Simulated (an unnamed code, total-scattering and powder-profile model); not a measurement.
# Local structure from G(r)

The sample is crystalline CoBiS3. G(r) = 4πr[ρ(r) − ρ₀] is calculated in real space: each pair gives a Gaussian of variance (Ui + Uj)(1 − δ₂/r² + Qbroad²r²) and weight bi bj/⟨b⟩², damped by exp(−(Qdamp r)²/2) and cut at Qmax. Settings: neutron weights, Uiso Bi 0.0066, Co 0.01, S 0.0092 Å², Qmax 30 Å⁻¹, Qdamp 0.017 Å⁻¹, Qbroad 0 Å⁻¹, δ₂ 1 Å², r up to 15.0 Å.

| r (Å) | G (Å⁻²) |
| --- | --- |
| 1.00 | -0.61 |
| 1.20 | -0.73 |
| 1.40 | -0.86 |
| 1.60 | -0.98 |
| 1.80 | -1.10 |
| 2.00 | -0.95 |
| 2.20 | -0.07 |
| 2.40 | -0.94 |
| 2.60 | -0.64 |
| 2.80 | 1.53 |
| 3.00 | 0.29 |
| 3.20 | 1.19 |
| 3.40 | -0.36 |
| 3.60 | -0.77 |
| 3.80 | -0.66 |
| 4.00 | -1.06 |
| 4.20 | 1.92 |
| 4.40 | 3.49 |
| 4.60 | -1.63 |
| 4.80 | -1.47 |
| 5.00 | -0.32 |
| 5.20 | -0.28 |
| 5.40 | 0.19 |
| 5.60 | 1.33 |
| 5.80 | -2.47 |
| 6.00 | 0.52 |
| 6.20 | 0.55 |
| 6.40 | -1.99 |
| 6.60 | -1.46 |
| 6.80 | 1.16 |
| 7.00 | 4.15 |
| 7.20 | 1.34 |
| 7.40 | -0.85 |
| 7.60 | -1.29 |
| 7.80 | -1.76 |
| 8.20 | 2.70 |
| 8.40 | -0.65 |
| 8.60 | 1.32 |
| 8.80 | 0.52 |
| 9.00 | -0.96 |
| 9.20 | -1.08 |
| 9.40 | -0.08 |
| 9.60 | 3.58 |
| 9.80 | -1.35 |
| 10.00 | -3.67 |
| 10.20 | -0.99 |
| 10.40 | -2.11 |
| 10.60 | -0.34 |
| 10.80 | -0.13 |
| 11.00 | 4.53 |
| 11.20 | 4.24 |
| 11.40 | 0.87 |
| 11.60 | -1.89 |
| 11.80 | -1.98 |
| 12.00 | 0.30 |
| 12.20 | 0.92 |
| 12.40 | -2.47 |
| 12.60 | -0.65 |
| 12.80 | 1.05 |
| 13.00 | -0.15 |
| 13.20 | -1.51 |
| 13.40 | -0.68 |
| 13.60 | 1.26 |
| 13.80 | 0.12 |
| 14.00 | 2.47 |
| 14.20 | -0.05 |
| 14.40 | -3.14 |
| 14.60 | 2.11 |
| 14.80 | 3.24 |
| 15.00 | -0.41 |

Q: Which pairs make the first peaks, at what distances and how many?

| maximum (Å) | G (Å⁻²) | heaviest pairs near it |
| --- | --- | --- |
| 2.22 | -0.1 | Co–S 2.172 to 2.239 Å, 5 per Co on average |
| 2.79 | 1.5 | Bi–S 2.782 Å, 4 per Bi on average |
| 3.17 | 1.3 | Bi–S 3.192 Å, 4 per Bi on average |
| 3.87 | -0.5 | Bi–Co 3.878 Å, 4 per Bi on average |

Weights bi bj/⟨b⟩² an atom pair: Bi–Bi 4.76, Bi–Co 1.39, Bi–S 1.59, Co–Co 0.41, Co–S 0.46, S–S 0.53.

Further pairs under 3.3 Å, not among the heaviest above: S–S 3.033 Å, 2.7 per S.

Some elements scatter nearly alike (Co and S), so their split among the neighbours comes from the model, not from G(r).

Below the shortest distance G follows −4πρ₀r with ρ₀ = 0.0487 Å⁻³, a slope of -0.612 Å⁻³. The cut at Qmax adds ripples of period 2π/Qmax = 0.21 Å.

The structure:

Space group P4mm (no. 99), a = 4.2895 Å, c = 5.5827 Å.

```csv
site,atom,x,y,z
1a,Bi,0,0,0.0282
1b,Co,1/2,1/2,0.5954
2c,S,0,1/2,0.7108
1b,S,1/2,1/2,0.2063
```

The structure is made up (other elements in a known structure type) and was relaxed with DFT (PBE) in that symmetry; it need not be stable.

Measured cost: 2 min on 4 threads of Arm Neoverse V1, shared host (unnamed code, cell relaxation, PBE, spin-polarised, CoBiS3, 5 atoms, k-mesh 6×6×6, cutoff 420 eV).

[Logs are printed without paths, hosts, clocks, repeated set-up lines and the standing remarks that a program may print on its own settings, such as how far it seeks lower states.]

[A formula made up here can match a known compound.]
